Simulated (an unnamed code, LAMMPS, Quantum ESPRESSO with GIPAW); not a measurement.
# NMR parameters of a model of silicate glass, Si8Ca8O24

Wanted: shifts and quadrupolar couplings for each kind of site, and the spectra that follow. The system is a silicate glass of 40 atoms, Si8Ca8O24. Measured values for like units in real glasses exist for 29Si in Q1, 29Si in Q3 and 29Si in Q2; they stand at the end.

Report form: the programs' logs are mostly left out.

## (1) A classical quench

A glass has no crystal structure to start from, so one is made by melting and cooling.

8 SiO2 and 8 CaO are placed at random in a cube, melted at 3000 K and cooled at 50 K/ps under a pair potential with partial charges, then annealed from 600 K and put through a short minimisation. The parameters are a working set for making starting structures, not a validated force field for this composition.

The input, glass.data:

```
glass

40 atoms
3 atom types

0 8.2816 xlo xhi
0 8.2816 ylo yhi
0 8.2816 zlo zhi

Masses

1 28.085 # Si
2 40.078 # Ca
3 15.999 # O

Atoms # charge

1 1 2.4000 1.5328 4.3461 7.2854
2 1 2.4000 6.2687 2.4900 8.1817
3 1 2.4000 5.8140 4.6427 0.2337
4 1 2.4000 5.6515 6.5286 0.5781
5 1 2.4000 5.6398 4.8764 3.5893
6 1 2.4000 7.8223 1.6215 4.5870
7 1 2.4000 2.1758 6.8770 3.6073
8 1 2.4000 4.1397 3.7232 4.4741
9 2 1.2000 4.2749 7.2331 6.4221
10 2 1.2000 6.4531 7.2552 5.7699
11 2 1.2000 8.0094 5.3175 4.6406
12 2 1.2000 4.7668 7.1020 2.1227
13 2 1.2000 6.5811 2.7735 3.0477
14 2 1.2000 2.6534 6.8750 7.9664
15 2 1.2000 2.3172 1.2691 8.1117
16 2 1.2000 1.9186 4.1905 4.3475
17 3 -1.2000 0.8910 0.6144 1.4624
18 3 -1.2000 0.6107 8.0779 7.4827
19 3 -1.2000 7.8681 4.9366 0.7364
20 3 -1.2000 8.1380 2.2429 0.0654
21 3 -1.2000 4.3222 6.1689 4.2049
22 3 -1.2000 7.1008 0.4316 0.5568
23 3 -1.2000 4.9996 0.9052 8.0099
24 3 -1.2000 2.6395 1.1424 3.1583
[... 13 lines left out ...]
38 3 -1.2000 3.7616 3.9142 1.7020
39 3 -1.2000 7.8733 7.6259 2.1885
40 3 -1.2000 2.1951 4.8871 0.7307
```

The input, in.glass:

```
units metal
atom_style charge
boundary p p p
read_data glass.data
pair_style hybrid/overlay coul/dsf 0.25 8.0 pedone 5.5
pair_coeff * * coul/dsf
pair_coeff 1 1 pedone 0 1 1 20 # Si-Si
pair_coeff 1 2 pedone 0 1 1 20 # Si-Ca
pair_coeff 1 3 pedone 0.340554 2.0067 2.1 1 # Si-O
pair_coeff 2 2 pedone 0 1 1 20 # Ca-Ca
pair_coeff 2 3 pedone 0.030211 2.241334 2.923245 5 # Ca-O
pair_coeff 3 3 pedone 0.042395 1.379316 3.618701 22 # O-O
neigh_modify every 1 delay 0 check yes one 4000
minimize 1e-6 1e-6 300 3000
reset_timestep 0
timestep 0.001
velocity all create 3000 6374 mom yes rot yes
thermo_style custom step temp pe press vol density
thermo 5000
fix 1 all nvt temp 3000 3000 0.1
run 20000
unfix 1
timestep 0.002
thermo 2250
dump 1 all custom 5400 quench.dump id type xs ys zs
dump_modify 1 sort id
fix 2 all nvt temp 3000 300 0.1
run 27000
unfix 2
undump 1
thermo 2500
fix 3 all npt temp 600 300 0.1 iso 1.0 1.0 1.0
run 15000
unfix 3
fix 4 all box/relax iso 0.0
minimize 1e-10 1e-8 2000 20000
write_dump all custom final.dump id type xs ys zs modify sort id
```

Command:

```bash
$ lmp -in in.glass -log none -nocite
```

## (2) DFT relaxation

Shieldings move by ppm for hundredths of an ångström, so the atoms must first be relaxed by DFT. Cell and atoms are free.

This step: DFT, PBE, plane waves, PAW, scalar-relativistic, relaxation; PAW set soft_1 (unnamed code).

The input, input.yaml:

```yaml
crystal:
  lattice:
    - [8.171518978, 0.0, 0.0]
    - [0.0, 8.171518978, 0.0]
    - [0.0, 0.0, 8.171518978]
  atoms:
    - { symbol: Si, position: [0.129822, 0.232883, 0.429868] }
    - { symbol: Si, position: [0.67368, 0.084493, 0.851434] }
    - { symbol: Si, position: [0.409376, 0.629371, 0.754487] }
    - { symbol: Si, position: [0.754567, 0.113646, 0.476178] }
    - { symbol: Si, position: [0.85707, 0.425507, 0.859361] }
    - { symbol: Si, position: [0.277625, 0.832957, 0.056625] }
    - { symbol: Si, position: [0.675393, 0.416675, 0.277482] }
    - { symbol: Si, position: [0.75021, 0.63583, 0.564675] }
[... 28 atom lines left out ...]
    - { symbol: O, position: [0.174736, 0.188235, 0.240561] }
    - { symbol: O, position: [0.830903, 0.486713, 0.666013] }
    - { symbol: O, position: [0.372625, 0.869017, 0.223347] }
    - { symbol: O, position: [0.709156, 0.587049, 0.374972] }
  symmetry: { detect: false }
kpoints:
  mp_grid: { grid: [2, 2, 2] }
scf:
  occupations: { method: fermi_dirac, width: 0.05 }
hamiltonian:
  xc: pbe
  pseudopotentials: { kind: paw, paw: { folder: soft_1 } }
output:
  forces: true
  stress: true
relax:
  f_tol: 0.04
  max_steps: 100
  escape_saddle: false
  cell: { stress_tol: 0.4, fix: [] }
```

Command:

```bash
$ dft run input.yaml --threads 4 --pin off --max-ram 14336MiB --backend cpu --events-out ev --progress --plain --runs-dir out
```

Run time: 7.1 min. Hardware: 4 threads of Arm Neoverse V1, shared host; peak memory 2.2 GiB.

Step by step (22 of 30):

| step | energy less that of the first step (eV) | largest force component (eV/Å) | pressure (GPa) | volume (Å³) |
| --- | --- | --- | --- | --- |
| 1 | 0.0000 | 3.1105 | 5.54 | 545.64 |
| 2 | -1.9432 | 1.3353 | 4.42 | 537.38 |
| 4 | -2.9980 | 0.4078 | 0.15 | 548.86 |
| 5 | -3.2144 | 0.3229 | -0.28 | 552.31 |
| 7 | -3.2786 | 0.4261 | 0.01 | 556.57 |
| 8 | -3.3172 | 0.1745 | 0.02 | 556.07 |
| 9 | -3.4075 | 0.2271 | -0.14 | 558.85 |
| 11 | -3.5199 | 0.4056 | -0.17 | 567.74 |
| 12 | -3.5246 | 0.3234 | 0.55 | 561.13 |
| 13 | -3.5729 | 0.2355 | 0.01 | 565.76 |
| 15 | -3.5835 | 0.1782 | -0.11 | 567.73 |
| 16 | -3.5944 | 0.0479 | 0.01 | 566.66 |
| 18 | -3.6041 | 0.0864 | -0.16 | 567.98 |
| 19 | -3.6070 | 0.1862 | -0.24 | 568.18 |
| 20 | -3.6138 | 0.3445 | 0.08 | 567.07 |
| 22 | -3.6429 | 0.1479 | 0.05 | 565.71 |
| 23 | -3.6447 | 0.0806 | -0.10 | 566.24 |
| 24 | -3.6482 | 0.0288 | 0.02 | 565.63 |
| 26 | -3.7770 | 0.0721 | 0.07 | 569.08 |
| 27 | -3.7800 | 0.0714 | -0.03 | 570.03 |
| 29 | -3.7833 | 0.0371 | 0.08 | 569.44 |
| 30* | -3.7929 | 0.0369 | 0.09 | 569.44 |

Relaxation steps marked * repeat the geometry before them on a plane-wave basis chosen anew for their cell, so energy and pressure can jump there. Other such steps can lie between the rows shown. Relaxation steps 12, 15 were tried and not accepted.

| cell as run | before | after | change |
| --- | --- | --- | --- |
| a (Å) | 8.172 | 7.991 | -2.2 % |
| b (Å) | 8.172 | 8.720 | +6.7 % |
| c (Å) | 8.172 | 8.206 | +0.4 % |
| α (°) | 90.00 | 87.35 | -2.9 % |
| β (°) | 90.00 | 87.49 | -2.8 % |
| γ (°) | 90.00 | 86.21 | -4.2 % |
| volume (Å³/atom) | 13.64 | 14.24 | +4.4 % |

The atoms that moved most (Å, as changes of fractional coordinates times the final cell):

| atom | dx | dy | dz | length |
| --- | --- | --- | --- | --- |
| Ca13 | -0.051 | 0.560 | -0.693 | 0.893 |
| Ca9 | -0.027 | -0.789 | 0.313 | 0.849 |
| O23 | -0.242 | 0.486 | -0.594 | 0.805 |
| O24 | 0.353 | -0.317 | 0.595 | 0.761 |
| O25 | 0.720 | 0.056 | 0.129 | 0.734 |
| O21 | 0.075 | -0.320 | -0.623 | 0.704 |
| O17 | 0.004 | -0.483 | 0.463 | 0.669 |
| O27 | -0.446 | -0.275 | 0.366 | 0.639 |

Final coordinates:

```
Si Ca O
1.0
     7.98419    0.27392    0.17398
     0.27392    8.71331    0.19247
     0.17398    0.19247    8.20185
Si Ca O
8 8 24
Direct
  0.14365 0.20471 0.40342
  0.67769 0.11508 0.84757
  0.38803 0.65353 0.76860
  0.76189 0.11545 0.46804
  0.86297 0.43264 0.86162
  0.26210 0.81867 0.08863
  0.67573 0.41162 0.29663
  0.73676 0.61938 0.57402
  0.10811 0.61637 0.45309
  0.48370 0.13683 0.16549
  0.43316 0.88863 0.48122
  0.96668 0.15190 0.08882
  0.27712 0.26342 0.72084
  0.96486 0.83168 0.79985
  0.65804 0.74944 0.10266
  0.24848 0.45344 0.07501
  0.13959 0.36848 0.48832
  0.83048 0.60702 0.92973
  0.87931 0.74122 0.56039
  0.65404 0.28268 0.45258
  0.95914 0.11931 0.39998
  0.05279 0.35490 0.88987
  0.47708 0.12895 0.87117
  0.17266 0.67856 0.19092
  0.76276 0.06548 0.66658
  0.75107 0.27617 0.90846
  0.12877 0.93436 0.99410
  0.66338 0.00125 0.36153
  0.37487 0.47495 0.80877
  0.50824 0.41309 0.19187
  0.26672 0.09013 0.51458
  0.85135 0.37714 0.20090
  0.56429 0.69978 0.66418
  0.75831 0.97898 0.97386
  0.24078 0.73791 0.65697
  0.39936 0.73431 0.94811
  0.20781 0.21606 0.21044
  0.81130 0.46082 0.66523
  0.40128 0.88570 0.20416
  0.67594 0.58582 0.38597
```

## (3) Field gradients

Nuclei with spin above ½ feel the field gradient, which sets the width and offset of their lines. It is a ground-state property, so one SCF run gives it.

This step: DFT, PBE, plane waves, PAW, scalar-relativistic, field gradients; PAW set soft_1, on the relaxed atoms.

The input, input.yaml:

```yaml
crystal:
  lattice:
    - [7.98418576, 0.27391812, 0.17398093]
    - [0.27391812, 8.71330993, 0.19246949]
    - [0.17398093, 0.19246949, 8.20185054]
  atoms:
    - { symbol: Si, position: [0.14365151, 0.20471348, 0.40341688] }
    - { symbol: Si, position: [0.67769275, 0.11507912, 0.84757167] }
[... 32 atom lines left out ...]
    - { symbol: O, position: [0.240776, 0.7379134, 0.65697031] }
    - { symbol: O, position: [0.39936333, 0.73430809, 0.94811002] }
    - { symbol: O, position: [0.20780632, 0.21606033, 0.21044287] }
    - { symbol: O, position: [0.81129585, 0.46081739, 0.66522636] }
    - { symbol: O, position: [0.40127919, 0.88569678, 0.20416416] }
    - { symbol: O, position: [0.67594351, 0.58582381, 0.38596887] }
  symmetry: { detect: false }
kpoints:
  mp_grid: { grid: [2, 2, 2] }
scf:
  occupations: { method: fixed }
hamiltonian:
  xc: pbe
  pseudopotentials: { kind: paw, frozen_core: stored, paw: { folder: soft_1 } }
output:
  forces: true
  stress: true
  efg: { quadrupole_moments_barn: { Ca: -0.0408, O: -0.02558 } }
  write_density: true
  write_potential: true
  elf: true
  volumetric_format: npy
```

The job ended after 31 s (4 threads; peak memory 2.2 GiB).

The largest coupling is 6.4 MHz, on O26 (bridging Si-O-Si).

Valence density in the ac plane at fractional y = 0.129, with atoms of Si and Ca and O within 0.2 Å of it. It is the smooth field of the valence electrons, not physical close to the nuclei.

Ten steps, logarithmic in the rise over the least value, from '0' (0.0 e/Å³) to '9' (7.4 e/Å³), each cell a mean:
```
3100000124554323322123
0000000147886433332100
0000000258997532332100
0000001247886422332100
0000011134654333432100
0000012112332234553100
0000112111111235765210
0001222210000135775310
0012355320000124664210
1123577631000123443221
3224688741000123333344
6434677631001233224577
8543455421001233324699
8533333210001233334689
6433332111111233222467
3223443113442222111234
2224553236775311000122
4324554358997410001245
7523333258997410002578
8631221136886310002689
8631000013443211112589
6410000012332112222367
```
Columns run along a (8.0 Å), rows up along c (8.2 Å). Atoms in or near the plane, at fractional coordinates: Si at (0.68, 0.85), Si at (0.76, 0.47), Ca at (0.48, 0.17), Ca at (0.97, 0.09), O at (0.96, 0.40), O at (0.48, 0.87).

Electrostatic potential energy in the ac plane at fractional y = 0.129, with atoms of Si and Ca and O within 0.2 Å of it. With pseudopotentials it is smooth inside the atoms' cores, unlike the true potential.

Ten even steps from '0' (-39 eV) to '9' (10 eV), each cell a mean:
```
7899999999889877899887
9999999995236522489999
9999999983004334268999
9999999995225335258999
9999988999778522379999
9999988899999866689999
9999988899999987558999
9999999999999998458999
9999988999999998678999
9999733799999986446899
9988511599999972223799
6865533799999962552543
2643478999999973223410
2653479999999987546610
6876789999899999888864
9998899987678999999999
8999889974125899999988
6899889861002689998865
2689999861001689998620
0489999974114789998400
0489999987667899998500
4689999999988889998742
```
Columns run along a (8.0 Å; values clipped at the 3rd and 97th percentile), rows up along c (8.2 Å). Atoms in or near the plane, at fractional coordinates: Si at (0.68, 0.85), Si at (0.76, 0.47), Ca at (0.48, 0.17), Ca at (0.97, 0.09), O at (0.96, 0.40), O at (0.48, 0.87).

## (4) The SCF step for GIPAW

gipaw.x reads the ground state of pw.x, so the SCF is repeated there with files that carry the core reconstruction and a tight threshold. One k-point at (¼, ¼, ¼) stands for the zone, which converges faster than Γ at the same cost.

A patched development version of Quantum ESPRESSO. The PAW files were made with ld1.x from the pslibrary 1.0.0 recipes, with GIPAW reconstruction switched on.

The input, scf.in:

```
&control
  calculation = 'scf'
  prefix = 'x'
  outdir = './tmp/'
  pseudo_dir = './'
/
&system
  ibrav = 0
  nat = 40
  ntyp = 3
  ecutwfc = 50
  ecutrho = 330
  nbnd = 128
  nosym = .true.
/
&electrons
  conv_thr = 1.0d-09
  mixing_beta = 0.7
  electron_maxstep = 100
/
ATOMIC_SPECIES
  Si 28.085 Si.pbe-n-kjpaw_psl.1.0.0-gipaw.UPF
  Ca 40.078 Ca.pbe-spn-kjpaw_psl.1.0.0-gipaw.UPF
  O 15.999 O.pbe-n-kjpaw_psl.1.0.0-gipaw.UPF
CELL_PARAMETERS angstrom
  7.98418576 0.27391812 0.17398093
  0.27391812 8.71330993 0.19246949
  0.17398093 0.19246949 8.20185054
ATOMIC_POSITIONS crystal
  Si 0.14365151 0.20471348 0.40341688
  Si 0.67769275 0.11507912 0.84757167
  Si 0.38802908 0.65352741 0.76859564
  Si 0.76189050 0.11544600 0.46804486
  Si 0.86297259 0.43264140 0.86162329
  Si 0.26210141 0.81867103 0.08863169
  Si 0.67572619 0.41161590 0.29662758
  Si 0.73676159 0.61937959 0.57401767
[... 28 atom lines left out ...]
  O 0.20780632 0.21606033 0.21044287
  O 0.81129585 0.46081739 0.66522636
  O 0.40127919 0.88569678 0.20416416
  O 0.67594351 0.58582381 0.38596887
K_POINTS crystal
  1
  0.25 0.25 0.25 1
```

Command:

```bash
$ mpirun -np 4 pw.x -in scf.in > scf.out
```

## (5) Shieldings

A weak, long-wave magnetic field induces currents, and the field that they make at each nucleus is its shielding.

The input, nmr.in:

```
&inputgipaw
  job = 'nmr'
  prefix = 'x'
  tmp_dir = './tmp/'
  restart_mode = 'from_scratch'
  verbosity = 'low'
  q_gipaw = 0.01
  spline_ps = .true.
  conv_threshold = 1.0d-12
  use_nmr_macroscopic_shape = .false.
  pawproj(1) = .true.
  pawproj(2) = .true.
  pawproj(3) = .true.
/
```

Command:

```bash
$ mpirun -np 4 gipaw.x -in nmr.in > nmr.out
```

This build of gipaw.x prints that it isn't audited and that its numbers are no references by themselves.

The f-sum rule, a check on cutoff and mesh, is missed by at most 0.10 electrons on its diagonal, or 0.003 an atom. Its off-diagonal terms don't vanish on a single k-point.

## (6) Sites, surroundings and shifts

To read the numbers as a spectroscopist would, each atom is sorted by its first and second neighbours.

Shifts follow from reference lines fitted to measured solids with this functional and these files. 29Si: δ = (307.6 − σ) / 1.246, zero at TMS, fitted to 11 measured sites in Al2Si2O5(OH)4, Al2SiO5, BaSiO3, Li2Si2O5, LiAlSi2O6, Mg3Si4O10(OH)2, Na2Si2O5, SiO2 and SrLi2SiO4 and others, with a scatter of 1.4 ppm (standard error over the points kept). Those crystals were relaxed in atoms and cell by the unnamed code on the PAW set used for this model (soft_1). The σ that goes into the line is σ_iso plus the shape term of a spherical sample, 7.7 ppm here. No line is used for 43Ca: fewer than four measured compounds were at hand. The silicon line rests on four-coordinate oxides alone.

The shieldings hold no macroscopic shape term. Neighbours count within bond cut-offs, each next neighbour once, also across a shared edge; Qn counts bridges to any network cation, and angles are those at anions between two network cations; modifiers count anions within a fixed reach (Li 2.6, Na and Ca 3.0, Sr 3.2, Ba 3.4, K 3.45 Å to O), and bonds to H stay out of an anion's mean; (×n) marks like atoms. Qn is a tetrahedron with n bridging anions; a number in brackets is a coordination number. C_Q is for 17O and 43Ca.

| atom | surroundings | further | mean bond (Å) | bridge angle (°) | σ_iso (ppm) | span (ppm) | δ_iso (ppm) | C_Q (MHz) | η_Q |
| --- | --- | --- | --- | --- | --- | --- | --- | --- | --- |
| Si1 | Q1 | next 1 Si | 1.647 | 147 | 412.0 | 50.1 | -89.9 | - | - |
| Si2 | Q2 | next 2 Si | 1.648 | 145 | 408.2 | 89.2 | -86.9 | - | - |
| Si3 | Q2 | next 2 Si | 1.643 | 139 | 410.6 | 105.7 | -88.8 | - | - |
| Si4 | Q3 | next 3 Si | 1.646 | 138 | 411.9 | 64.2 | -89.9 | - | - |
| Si5 | Q2 | next 2 Si | 1.668 | 138 | 414.2 | 97.3 | -91.7 | - | - |
| Si6 | Q1 | next 1 Si | 1.653 | 137 | 403.1 | 117.9 | -82.8 | - | - |
| Si7 | Q2 | next 2 Si | 1.652 | 126 | 404.2 | 137.2 | -83.7 | - | - |
| Si8 | Q3 | next 3 Si | 1.646 | 132 | 406.5 | 73.4 | -85.5 | - | - |
| Ca9 | Ca[4] | - | 2.247 | - | 1001 | 142 | - | -4.58 | 0.55 |
| Ca10 | Ca[6] | - | 2.476 | - | 1033 | 62 | - | 2.63 | 0.81 |
| Ca11 | Ca[5] | - | 2.323 | - | 1027 | 100 | - | -4.96 | 0.18 |
| Ca12 | Ca[7] | - | 2.438 | - | 1069 | 89 | - | -4.21 | 0.67 |
| Ca13 | Ca[5] | - | 2.306 | - | 1033 | 106 | - | -6.13 | 0.28 |
| Ca14 | Ca[6] | - | 2.480 | - | 1081 | 102 | - | 5.64 | 0.65 |
| Ca15 | Ca[5] | - | 2.454 | - | 1111 | 128 | - | 4.44 | 0.55 |
| Ca16 | Ca[6] | - | 2.445 | - | 1037 | 140 | - | 1.77 | 0.78 |
| O17 | non-bridging Si-O | near 2 Ca | 1.615 | - | 88.1 | - | - | -3.05 | 0.20 |
| O18 | non-bridging Si-O | near 2 Ca | 1.645 | - | 73.1 | - | - | -4.26 | 0.66 |
| O19 | non-bridging Si-O | near 2 Ca | 1.605 | - | 71.8 | - | - | -3.05 | 0.40 |
| O20 | bridging Si-O-Si | - | 1.661 | 124 | 159.5 | - | - | -4.89 | 0.62 |
| O21 | bridging Si-O-Si | near 1 Ca | 1.674 | 147 | 179.7 | - | - | -5.89 | 0.36 |
| O22 | non-bridging Si-O | near 3 Ca | 1.641 | - | 101.7 | - | - | -3.72 | 0.17 |
| O23 | non-bridging Si-O | near 2 Ca | 1.604 | - | 108.1 | - | - | -3.05 | 0.78 |
| O24 | non-bridging Si-O | near 2 Ca | 1.636 | - | 75.9 | - | - | -3.00 | 0.40 |
| O25 | bridging Si-O-Si | near 1 Ca | 1.668 | 142 | 184.4 | - | - | -5.49 | 0.36 |
| O26 | bridging Si-O-Si | near 1 Ca | 1.682 | 148 | 154.1 | - | - | -6.38 | 0.17 |
| O27 | non-bridging Si-O | near 2 Ca | 1.616 | - | 119.0 | - | - | -3.33 | 0.47 |
| O28 | non-bridging Si-O | near 2 Ca | 1.618 | - | 102.7 | - | - | -2.98 | 0.53 |
| O29 | non-bridging Si-O | near 2 Ca | 1.586 | - | 103.6 | - | - | -2.82 | 0.47 |
| O30 | non-bridging Si-O | near 2 Ca | 1.621 | - | 109.5 | - | - | -3.14 | 0.79 |
| O31 | non-bridging Si-O | near 2 Ca | 1.632 | - | 79.6 | - | - | -2.71 | 0.43 |
| O32 | non-bridging Si-O | near 1 Ca | 1.596 | - | 85.2 | - | - | -3.04 | 0.56 |
| O33 | bridging Si-O-Si | near 1 Ca | 1.671 | 141 | 165.9 | - | - | -5.37 | 0.40 |
| O34 | non-bridging Si-O | near 4 Ca | 1.656 | - | 94.3 | - | - | -2.75 | 0.27 |
| O35 | non-bridging Si-O | near 3 Ca | 1.638 | - | 104.5 | - | - | -2.67 | 0.55 |
| O36 | bridging Si-O-Si | near 2 Ca | 1.692 | 137 | 163.1 | - | - | -4.72 | 0.68 |
| O37 | non-bridging Si-O | near 3 Ca | 1.644 | - | 77.0 | - | - | -3.30 | 0.19 |
| O38 | bridging Si-O-Si | - | 1.658 | 128 | 156.5 | - | - | -5.71 | 0.30 |
| O39 | non-bridging Si-O | near 3 Ca | 1.645 | - | 85.6 | - | - | -2.84 | 0.10 |
| O40 | bridging Si-O-Si | near 1 Ca | 1.700 | 128 | 173.4 | - | - | -4.78 | 0.81 |

[end of part 1 of 2]

[Logs are printed without paths, hosts, clocks, repeated set-up lines and the standing remarks that a program may print on its own settings, such as how far it seeks lower states.]

[Hosts, paths, dates, database ids (printed as entryN), source tags and the programs' standing remarks are cut or masked in the printed files.]

[Where a shifted k mesh is named, it is that of the shielding runs; field gradients and relaxations by the unnamed code can have run on the unshifted mesh.]

[This study's Quantum ESPRESSO runs used a patched development version (8.0dev).]
